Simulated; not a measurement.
Computed results, one entry a study.

## 60-degree dislocation dipole in a C-Si solid solution (shuffle set) (144 atoms): cost and accuracy of settings

The cell holds 144 atoms: 112 C and 32 Si. Cell: a = 29.266 Å, b = 13.868 Å, c = 2.816 Å, α = 92.9°, β = 90.0°, γ = 85.0°. It derives from C and Si. diamond-structure C (a = 3.9826 A), x, y, z along [11-2], [111], [1-10], 6 x 2 x 1 periods; two opposite 60-degree dislocations along z, half a cell apart on one glide plane, laid by the isotropic elastic field summed over images, cell tilted by half the Burgers vector; 32 of 144 C sites given to Si at random (lattice constant by Vegard's rule between C and Si); minimised with a classical potential.

| Property | Result |
| --- | --- |
| method | Kohn-Sham DFT, PBE, PAW (set soft_2), plane waves (and 2 further levels or steps) |
| program | unnamed code |
| settings of one run | cutoff 420 eV, 1×1×5 k-mesh, Gaussian occupations, smearing width 0.05 eV, threads 4, repeats 1×1×1, PAW set soft 2 |
| cost | 6 runs, 38 min in all on 4 threads of Arm Neoverse N1, shared host (the runs of this entry) |
| notes | 7 levels are partly filled, by over 2 % (on the run’s k-points): at this level the cell shows no clear gap. Levels of broken or missing bonds inside a gap of the host would look the same. The host structure and its lattice constant were typed by rule, without a check against the phase diagram. |
| free energy per atom | -335.7253 eV/atom |
| density | 3.277 g/cm³ |
| pressure | -2.29 GPa |
| r.m.s. force component | 1.002 eV/Å |
| wall time of the 6 DFT runs | 38 min |

No finished run tests a higher cutoff or a denser k-mesh on its own, so convergence there is open, and in a cell without a clear gap sampling can be the largest error. Of the numerical variants, support functions low (0.11 %) stays within 1 % of the reference; cutoff 300 eV (4.4 %) and cutoff 200 eV (41 %) lie over 1 %. The change to functional LDA moves the forces by 63 meV/Å r.m.s. (6.3 %).

[Hosts, paths, dates, database ids (printed as entryN), source tags and the programs' standing remarks are cut or masked in the printed files.]
